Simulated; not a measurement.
# What other settings do to the phonons of CsZnH3 (model cell, started as cubic perovskite with Zn in the octahedra)

Wanted: the effect of changed and faulty phonon settings on CsZnH3 (model cell, started as cubic perovskite with Zn in the octahedra).

Main program and level: unnamed code; DFT r2SCAN, scalar-relativistic, plane waves, PAW; PAW set soft_1.

The structure was built from a prototype and need not be the compound's stable phase.

## Step 1: Set-up

It takes space group Pm-3m (No. 221, cubic). Conventional cell: a = 4.091 Å, b = 4.091 Å, c = 4.091 Å, α = 90.00°, β = 90.00°, γ = 90.00°. Nearest to Cs lie 12 H at 2.89 Å. Nearest to Zn lie 6 H at 2.05 Å. Nearest to H lie 2 Zn at 2.05 Å and 4 Cs at 2.89 Å and 8 H at 2.89 Å. Farther neighbours are not listed.

## Step 2: Linear response at the zone centre

The cell comes from relaxations at this level that are not shown. The zone centre comes first: it holds the modes that light can see, as far as symmetry allows. No field response is asked, since the mesh shows no gap.

Contents of input.yaml:

```yaml
crystal:
  lattice:
    - [4.0907575584, 0.0, 0.0]
    - [0.0, 4.0907575584, 0.0]
    - [0.0, 0.0, 4.0907575584]
  atoms:
    - { symbol: Cs, position: [0.0, 0.0, 0.0] }
    - { symbol: Zn, position: [0.5, 0.5, 0.5] }
    - { symbol: H, position: [0.5, 0.5, 0.0] }
    - { symbol: H, position: [0.5, 0.0, 0.5] }
    - { symbol: H, position: [0.0, 0.5, 0.5] }
kpoints:
  mp_grid: { grid: [12, 12, 12] }
hamiltonian:
  xc: r2scan
  pseudopotentials: { kind: paw, paw: { folder: soft_1 } }
scf:
  occupations: { method: methfessel_paxton, width: 0.2 }
output:
  eigenvalues: true
phonons:
  method: dfpt
```

Run with:

```
$ dft run input.yaml --threads 4 --pin off --max-ram 16384MiB --backend cpu --events-out ev --progress --plain --runs-dir out
```

Numbers of over 12 decimals in the logs are rounded to 6 here.

The log of the run:

```text
Engine: dft, aarch64-unknown-linux-gnu
Pseudopotentials: kind: paw
Pseudopotential: Cs, paw, valence charge 9, recommended cutoff 500 eV (meta_gga), soft_1/Cs.paw
Pseudopotential: Zn, paw, valence charge 12, recommended cutoff 500 eV (meta_gga), soft_1/Zn.paw
Pseudopotential: H, paw, valence charge 1, recommended cutoff 500 eV (meta_gga), soft_1/H.paw
Functional definition: r2SCAN
  parameter k0 = 0.174
  parameter k1 = 0.065
  parameter a1 = 4.9479
  exchange = r2scan_x(k0 = k0, k1 = k1, a1 = a1)
  correlation = r2scan_c
Crystal: 5 atoms, lattice volume = 68.456 Å³
Basis set: ecut = 500 eV, 1743 PW (Γ), exchange–correlation on 180×180×180 points (216 copies of the dense FFT grid, shifted against one another)
Bands: 17, of which v1, the nominal top of the filled ones, is band 12 counted from 1 (11 counted from 0)
Symmetry: 48 space group operations
k-points: 518 of 1728 (irreducible under 2 space group operations, time reversal used)
Non-local potential: Cs, projectors of the file, l = 0: 3, l = 1: 2, l = 2: 2, l = 3: 2
Non-local potential: Zn, projectors of the file, l = 0: 2, l = 1: 2, l = 2: 3, l = 3: 1
Non-local potential: H, projectors of the file, l = 0: 2, l = 1: 1
PAW form: soft (Blöchl's): semilocal exchange-correlation on the pseudo side does not see the compensation charge
PAW frozen core: Cs, regenerated for the run's functional (the file was generated under x = pbe(κ = 0.804, μ = 0.219515), c = pbe(β = 0.066725))
PAW frozen core: Zn, regenerated for the run's functional (the file was generated under x = pbe(κ = 0.804, μ = 0.219515), c = pbe(β = 0.066725))
PAW one-centre angular grid: Cs, 302 points (default); XC on 160 Gauss nodes
PAW one-centre angular grid: Zn, 590 points (default); XC on 160 Gauss nodes
PAW one-centre angular grid: H, 302 points (default); XC on 160 Gauss nodes
Initial density: superposition of atomic densities (chi_scale 0.1, normalization cell, long waves kept (reshape's long-wave potential 0.00 eV rms))
Initial wavefunctions: pseudopotential atomic-orbital guess
Functional: x = r2scan, c = r2scan; τ floored in thin density (d = 2e-4 eV/Å³)
SCF iter   1: F=—  HF=-9061.077616 eV  |F-HF|=—  |Δ(HF+E_count)|=         —  Δρ=9.85e-2  dr2=6.15e0  dr2_τ=1.70e-2  ethr=3.10e-3  ⟨swp⟩=5.1  Hψ=49818  notcnv=0
preconditioner: auto → Kerker (q_TF=auto, 2.291 Å⁻¹)  [metal: Δε(μ)=0.068 eV  Ē_g=11.451 eV  σ=0.200 eV  W_gap=0.28  n_scr=18 (ndim 8)  ℏωp=22.0 eV  f_vac=0.001  D(μ)=0.42/eV (n_scr^D=0)]
SCF iter   2: F=—  HF=-9059.848760 eV  |F-HF|=—  |Δ(HF+E_count)|=    1.23e0  S|Δr|=    0.00e0  Δρ=4.14e-2  dr2=9.12e-1  dr2_τ=1.07e-2  ethr=3.10e-3  ⟨swp⟩=4.2  Hψ=23702  notcnv=0  defer=478
SCF iter   3: F=—  HF=-9059.550942 eV  |F-HF|=—  |Δ(HF+E_count)|=   2.98e-1  S|Δr|=    0.00e0  Δρ=1.95e-2  dr2=4.09e-1  dr2_τ=2.28e-3  ethr=3.10e-3  ⟨swp⟩=2.0  Hψ=19179  notcnv=0  defer=491
SCF iter   4: F=—  HF=-9059.520907 eV  |F-HF|=—  |Δ(HF+E_count)|=   3.00e-2  S|Δr|=    0.00e0  Δρ=1.02e-2  dr2=3.54e-2  dr2_τ=3.80e-4  ethr=1.71e-3  ⟨swp⟩=2.0  Hψ=18655  notcnv=0  defer=487
SCF iter   5: F=—  HF=-9059.537878 eV  |F-HF|=—  |Δ(HF+E_count)|=   1.70e-2  S|Δr|=    0.00e0  Δρ=3.37e-3  dr2=4.53e-3  dr2_τ=2.98e-5  ethr=1.47e-4  ⟨swp⟩=2.0  Hψ=17551  notcnv=0  defer=481
SCF iter   6: F=—  HF=-9059.537331 eV  |F-HF|=—  |Δ(HF+E_count)|=   5.47e-4  S|Δr|=    0.00e0  Δρ=9.33e-4  dr2=4.82e-4  dr2_τ=4.04e-6  ethr=1.89e-5  ⟨swp⟩=2.2  Hψ=12970  notcnv=0  defer=481
SCF iter   7: F=—  HF=-9059.537356 eV  |F-HF|=—  |Δ(HF+E_count)|=   2.46e-5  S|Δr|=    0.00e0  Δρ=5.85e-4  dr2=1.57e-4  dr2_τ=2.38e-7  ethr=2.01e-6  ⟨swp⟩=2.0  Hψ=13324  notcnv=0  defer=481
SCF iter   8: F=—  HF=-9059.537304 eV  |F-HF|=—  |Δ(HF+E_count)|=   5.13e-5  S|Δr|=    0.00e0  Δρ=4.41e-5  dr2=1.70e-6  dr2_τ=2.76e-8  ethr=6.56e-7  ⟨swp⟩=2.0  Hψ=12136  notcnv=0  defer=481
SCF iter   9: F=—  HF=-9059.537305 eV  |F-HF|=—  |Δ(HF+E_count)|=   9.14e-7  S|Δr|=    0.00e0  Δρ=6.56e-6  dr2=2.23e-8  dr2_τ=1.61e-9  ethr=7.10e-9  ⟨swp⟩=2.1  Hψ=13903  notcnv=0  defer=481
SCF iter  10: F=—  HF=-9059.537305 eV  |F-HF|=—  |Δ(HF+E_count)|=   2.37e-8  S|Δr|=    0.00e0  Δρ=1.38e-6  dr2=6.99e-10  dr2_τ=1.99e-11  ethr=9.30e-11  ⟨swp⟩=2.0  Hψ=14030  notcnv=0  defer=481
SCF iter  11: F=—  HF=-9059.537305 eV  |F-HF|=—  |Δ(HF+E_count)|=  6.13e-10  S|Δr|=    0.00e0  Δρ=4.33e-7  dr2=7.19e-11  dr2_τ=9.84e-13  ethr=2.91e-12  ⟨swp⟩=2.0  Hψ=14026  notcnv=0  defer=481
SCF iter  12: F=-9059.537305 eV  HF=-9059.537305 eV  |F-HF|=5.46e-12  |Δ(HF+E_count)|=  7.28e-12  S|Δr|=    0.00e0  Δρ=6.40e-8  dr2=2.02e-12  dr2_τ=4.06e-14  ethr=1.00e-12  ⟨swp⟩=10.9  Hψ=50399  notcnv=0
the search or the solves at the SCF's close may have found levels that the self-consistency loop had missed (the run counts none). By its estimate they hold under 1e-12 electrons; where the run keeps them, the occupations were computed again with them
SCF 1 converged in 12 iterations: F = -9059.537305 eV  dr2 = 2.02e-12
  greatest PAW one-centre occupation: 0.983 electrons in one spin orbital (limit 2), on the Zn atom at site 1 (counted from 0), in its partial waves of l = 2
DFPT response loops at Γ: preconditioner auto → Kerker (q_TF=auto, 2.291 Å⁻¹) (partly filled bands, converged f_vac=0.001); β = 1.00, the filter's whole step (`scf.mixing.beta` (0.50) is not read by the response loops under this deck's `scf.mixing.preconditioner`; to damp them name `kerker` or `kerker_dos`, under which they read `scf.mixing.beta`, and type it under 1.00, their step now; both keys bind the ground state too); Broyden in place of MSR1
SCF converged after 12 iterations
Stability not checked: this state was not tested for a lower state beside it, because cold or Methfessel-Paxton smearing, or corrected tetrahedra, fill the levels in a way that the test cannot read (fill_not_monotonic; see scf.lower_state_search)
Free energy (F): -9059.537305 eV
Harris-Foulkes:  -9059.537305 eV  (|F-HF|=5.46e-12)
Internal energy: -9059.538318 eV  (E = F + TS)
E sigma→0 (E₀):  -9059.537559 eV
Entropy (-TS):   0.001013 eV (0.203 meV/atom)
Fermi energy:    5.635038 eV
Step filling:    the computed levels leave a gap of 0.0286 eV = 0.1 smearing widths at the electron count; against every level under it full and every level over it empty, smearing changes F+E_penalty+E_count by +0.046 meV and its σ→0 estimate by -0.208 meV
--- Per-component energies (eV) ---
  E_band       = -30.567923
  E_kinetic    = 329.347261
  E_local      = -2366.220116  (includes V_loc(G=0)·N_el)
  E_nonlocal   = 850.560250
  E_hartree    = 913.365496
  E_xc         = -265.239778
  E_vxc        = -238.526380  (∫ρ·V_xc dr)
  E_paw        = -7004.114201  (= ΣΔE_a)
  E_vpaw       = -443.017308  (= ΣTr[D̂ρ^β])
  E_aug_tail   = -0.000121  (compensation charges beyond the density's cutoff)
  E_vtau       = 10.557566  (kinetic-family band-sum trace: ∫τ·v_τ [+ j·A + Jᵃ·Aᵃ] dr)
  E_ewald      = -1517.104372
  E_core_change = -0.132737  (= ΣΔE_core)
  E_smearing   = 0.001013  (= −TS)
  E_closure    = 0.000000  (closes the sum)
  Σ components = -9059.537305   (vs F -9059.537305, Δ=0.00e0)
--- Band table (eV; the first three rows and the last of 518) ---
  k-point 0: bands = [... 8 lower, -0.5492, -0.5492, 5.3135, 5.3135, 11.1014, 11.1014, 11.1014, 13.2496, ... 1 higher]
  k-point 1: bands = [... 8 lower, -0.5426, -0.3837, 5.2256, 5.3430, 10.9950, 10.9950, 11.0002, 12.9608, ... 1 higher]
  k-point 2: bands = [... 8 lower, -0.5241, 0.1007, 4.9369, 5.4275, 10.7154, 10.7154, 10.9505, 12.3208, ... 1 higher]
  k-point 517: bands = [... 8 lower, -0.4297, 2.4311, 2.4311, 2.4311, 4.7651, 14.9545, 14.9545, 14.9545, ... 1 higher]
--- Phonons (Γ-DFPT): 4 representative perturbations + reference, on 518 of 1728 k-points (Σ response iterations 26) ---
  k mesh reduced under 2 symmetry operations, with k and −k counted as one. Each operation leaves every solved perturbation unchanged. A smaller set is not considered because the functional reads the kinetic-energy density
  ASR residual: 6.939e-5 → 0.000e0 eV/Å²; symmetrization residual: 8.035e-7 eV/Å²
  ASR residual per site (eV/Å²): 9.87e-6 6.94e-5 2.21e-5 2.21e-5 2.21e-5
  Γ frequencies (cm⁻¹): -374.49 -374.49 -374.49 0.00 0.00 0.00 224.26 224.26 224.26 836.28 836.28 836.28 912.00 912.00 912.00
  non-analytic LO–TO correction: not included (Born effective charges unavailable; polar crystals: no LO–TO splitting at Γ)
```

Wall time 4.1 min (4 threads of Arm Neoverse V1, shared host); peak memory 4 GiB; 16 min of CPU time.

Numbers from this step:

```
volume per atom                                         : 13.69 Å³
gap on the k-mesh                                       : 0 eV
sum-rule residual before enforcement                    : 6.94e-5 eV/Å²
point group                                             : m-3m
highest optical mode at the zone centre (no LO-TO term) : 912 cm⁻¹
lowest optical zone-centre mode                         : -374.5 cm⁻¹
```

Patterns of degenerate modes are one choice out of their space. Modes at Γ, with each element's share of the kinetic energy (negative means imaginary):

```csv
mode,frequency (cm⁻¹),symmetry,Cs %,Zn %,H %
1,-374.5,T1u,4,21,75
2,-374.5,T1u,4,21,75
3,-374.5,T1u,4,21,75
4,0.0,acoustic,66,32,2
5,0.0,acoustic,66,32,2
6,0.0,acoustic,66,32,2
7,224.3,T1u,30,47,24
8,224.3,T1u,30,47,24
9,224.3,T1u,30,47,24
10,836.3,T2u,0,0,100
11,836.3,T2u,0,0,100
12,836.3,T2u,0,0,100
13,912.0,T1u,0,0,99
14,912.0,T1u,0,0,99
15,912.0,T1u,0,0,99
```

Displacements in mode 1 (-374.5 cm⁻¹), the largest set to 1:
```
Cs1  0.00 -0.01  0.02
Zn2  0.00  0.03 -0.07
H3   0.00 -0.13  1.00
H4   0.00 -0.46  0.28
H5   0.00 -0.13  0.28
```

Displacements in mode 13 (912.0 cm⁻¹), the largest set to 1:
```
Cs1  0.00  0.00  0.00
Zn2  0.00 -0.01 -0.01
H3   0.00  0.59 -0.60
H4   0.00 -0.36  1.00
H5   0.00  0.59  1.00
```

Before it was imposed, the acoustic sum rule was missed by 6.9e-5 eV/Å². Small misses are needed for a sound result but don't prove that mesh and cutoff are converged. The lowest optical mode is imaginary, 374.5i cm⁻¹, so the energy falls along it.

## Step 3: Response at finite wavevector

Stability and thermal properties need the whole zone. Linear response on a 2×2×2 q mesh gives force constants as far as a supercell of that size would.

Changes to input.yaml since step 2:

```diff
@@ -22 +22,8 @@
   method: dfpt
+  qmesh: [2, 2, 2]
+  temperatures: { t_max: 1000, t_step: 50 }
+  qpath:
+    path:
+      - [[0.0, 0.0, 0.0], [0.0, 0.5, 0.0], [0.5, 0.5, 0.0], [0.0, 0.0, 0.0], [0.5, 0.5, 0.5], [0.0, 0.5, 0.0]]
+      - [[0.5, 0.5, 0.5], [0.5, 0.5, 0.0]]
+    npoints: 10
```

The log of the run:

```text
[...]
Crystal: 5 atoms, lattice volume = 68.456 Å³
Basis set: ecut = 500 eV, 1743 PW (Γ), exchange–correlation on 180×180×180 points (216 copies of the dense FFT grid, shifted against one another)
Bands: 17, of which v1, the nominal top of the filled ones, is band 12 counted from 1 (11 counted from 0)
Symmetry: 48 space group operations
k-points: 518 of 1728 (irreducible under 2 space group operations, time reversal used)
[...]
SCF iter   1: F=—  HF=-9061.077616 eV  |F-HF|=—  |Δ(HF+E_count)|=         —  Δρ=9.85e-2  dr2=6.15e0  dr2_τ=1.70e-2  ethr=3.10e-3  ⟨swp⟩=5.1  Hψ=49818  notcnv=0
[...]
SCF iter  12: F=-9059.537305 eV  HF=-9059.537305 eV  |F-HF|=5.46e-12  |Δ(HF+E_count)|=  7.28e-12  S|Δr|=    0.00e0  Δρ=6.40e-8  dr2=2.02e-12  dr2_τ=4.06e-14  ethr=1.00e-12  ⟨swp⟩=10.9  Hψ=50399  notcnv=0
[...]
SCF 1 converged in 12 iterations: F = -9059.537305 eV  dr2 = 2.02e-12
[...]
Basis set: ecut = 500 eV, 1743 PW (Γ), exchange–correlation on 120×120×120 points (64 copies of the dense FFT grid, shifted against one another)
k-points: 84 of 1728
[...]
iter 1 solved again at ethr=3.93e-8 eV; its pass at ethr=3.10e-3 eV (dr2=9.43e-6 eV) is discarded
SCF iter   1: F=—  HF=-9059.537306 eV  |F-HF|=—  |Δ(HF+E_count)|=         —  Δρ=3.00e-7  dr2=3.69e-11  dr2_τ=1.98e-12  ethr=3.93e-8  ⟨swp⟩=3.5  Hψ=12510  notcnv=0
eigensolver tolerance schedule: the retry pair's looser diagonalisation over-reported the residual by 255888.24 of it (diagonalisation noise at an unbounded share of the residual, at the tolerance the schedule requests for it); recorded, not acted on — ethr = c·dr2/N_el stays at c = 1.0e-1
[...]
SCF iter   2: F=—  HF=-9059.537306 eV  |F-HF|=—  |Δ(HF+E_count)|=   2.83e-7  S|Δr|=    0.00e0  Δρ=1.26e-7  dr2=5.17e-12  dr2_τ=1.62e-12  ethr=1.00e-12  ⟨swp⟩=3.6  Hψ=7349  notcnv=0
SCF iter   3: F=-9059.537306 eV  HF=-9059.537306 eV  |F-HF|=3.64e-12  |Δ(HF+E_count)|=  3.64e-12  S|Δr|=    0.00e0  Δρ=6.69e-8  dr2=2.16e-12  dr2_τ=1.51e-13  ethr=1.00e-12  ⟨swp⟩=1.4  Hψ=3310  notcnv=0
SCF 2 converged in 3 iterations: F = -9059.537306 eV  dr2 = 2.16e-12
phonons: the bands overlap, so this run is a metal and interpolates without the dipole-dipole term. If the crystal is really an insulator or semiconductor, its LO-TO splitting is missing
[...]
NSCF: frozen V_eff on 84 k-points
WARN: eigensolver did not converge in 6 slots of this pass, the one above among them; of largest residual over every band (k=10): 1 band(s) unlocked (lowest unlocked band 16, counted from 0; max residual 3.14e-4 eV among the unlocked bands, 3.14e-4 eV over every band); of lowest unlocked band (k=10): band 16
[...]
SCF converged after 12 iterations
[...]
Free energy (F): -9059.537305 eV
[...]
Internal energy: -9059.538318 eV  (E = F + TS)
E sigma→0 (E₀):  -9059.537559 eV
Entropy (-TS):   0.001013 eV (0.203 meV/atom)
Fermi energy:    5.635038 eV
[...]
--- Band table (eV; the first three rows and the last of 518) ---
  k-point 0: bands = [... 8 lower, -0.5492, -0.5492, 5.3135, 5.3135, 11.1014, 11.1014, 11.1014, 13.2496, ... 1 higher]
  k-point 1: bands = [... 8 lower, -0.5426, -0.3837, 5.2256, 5.3430, 10.9950, 10.9950, 11.0002, 12.9608, ... 1 higher]
  k-point 2: bands = [... 8 lower, -0.5241, 0.1007, 4.9369, 5.4275, 10.7154, 10.7154, 10.9505, 12.3208, ... 1 higher]
  k-point 517: bands = [... 8 lower, -0.4297, 2.4311, 2.4311, 2.4311, 4.7651, 14.9545, 14.9545, 14.9545, ... 1 higher]
[...]
ASR residual: 6.939e-5 → 0.000e0 eV/Å²; symmetrization residual: 8.035e-7 eV/Å²
  ASR residual per site (eV/Å²): 9.87e-6 6.94e-5 2.21e-5 2.21e-5 2.21e-5
[...]
--- Phonons (arbitrary-q DFPT): 4 irreducible q on the 2×2×2 mesh ---
  q = [0.0000, 0.0000, 0.0000] (star 1, of the zone-centre solve; hermiticity 3.40e-7, symmetrization 2.62e-10): -374.49 -374.49 -374.49 -0.00 -0.00 -0.00 224.26 224.26 224.26 836.28 836.28 836.28 912.00 912.00 912.00
  q = [0.0000, 0.0000, -0.5000] (star 3, 9 solved perturbations in 2646 linear systems a pass and spin channel, the states on 343 of 1728 k-point pairs; hermiticity 3.00e-7, symmetrization 2.79e-12): -349.34 -349.34 94.01 94.01 94.41 122.15 224.78 224.78 404.26 843.69 843.69 899.83 909.40 909.40 958.86
[...]
sum rule: each row above includes the acoustic sum rule's correction from the zone centre's row sums; it moved no ω² by more than (2.44 cm⁻¹)²
  mesh force constants: q→R imaginary residual 1.72e-17; ASR residual 6.939e-5 → 0.000e0 eV/Å²; symmetrization residual 6.217e-15 eV/Å²
  interpolated dispersion: 62 rows × 15 modes
  density of states and harmonic sums: on the 16×16×16 q-mesh, interpolated from the force constants of a 2×2×2 supercell (no non-analytic term)
  largest difference from the sums on the solved wave vectors: F 8.85e-2 eV, S 9.30e-5 and C_V 4.62e-5 eV/K
  zero-point energy: 0.408496 eV/cell   skipped modes (ω ≤ 0): 410, of them read as no rigid motion or as one in doubt: 407 (2.502e0 modes/cell left out, lowest -1195.74 cm⁻¹)   left out of the sums: 1.67e-1 of the cell's modes: C_V's classical limit lies that fraction below 3 k_B per atom; for a crystal, a wire or a layer, F and S can be off by more, and a phonons.interpolated_qmesh denser along its periods is the remedy for the sampling
```

Wall time 17 min (4 threads); peak memory 4 GiB; 66 min of CPU time.

Numbers from this step:

| Quantity | Value |
| --- | --- |
| lowest frequency on the path | -1196 cm⁻¹ |
| highest frequency on the path or at a solved wavevector | 974.6 cm⁻¹ |
| lowest mode on the q mesh (acoustic modes at Γ apart) | -1196 cm⁻¹ |

Frequencies (cm⁻¹) solved at each irreducible wavevector; negative means imaginary. Frequencies by wavevector, by row:

```csv
q in reciprocal lattice units,star,mode 1,mode 2,mode 3,mode 4,mode 13,mode 14,mode 15
0 0 0,1,-374.5,-374.5,-374.5,0,912,912,912
0 0 -0.5,3,-349.3,-349.3,94,94,909.4,909.4,958.9
0 -0.5 -0.5,3,-1196,-258.4,61.4,61.4,877.6,877.6,974.6
-0.5 -0.5 -0.5,1,-1093,-1093,102,102,926.8,926.8,926.8
```

Symmetry leaves 4 wavevectors to solve. The lowest mode among them, the acoustic zeros apart, lies at q = (0, -0.5, -0.5) and is imaginary, 1195.7i cm⁻¹, so the energy falls along it.

[end of part 1 of 2]

[Logs are printed without paths, hosts, clocks, repeated set-up lines and the standing remarks that a program may print on its own settings, such as how far it seeks lower states.]

[Hosts, paths, dates, database ids (printed as entryN), source tags and the programs' standing remarks are cut or masked in the printed files.]
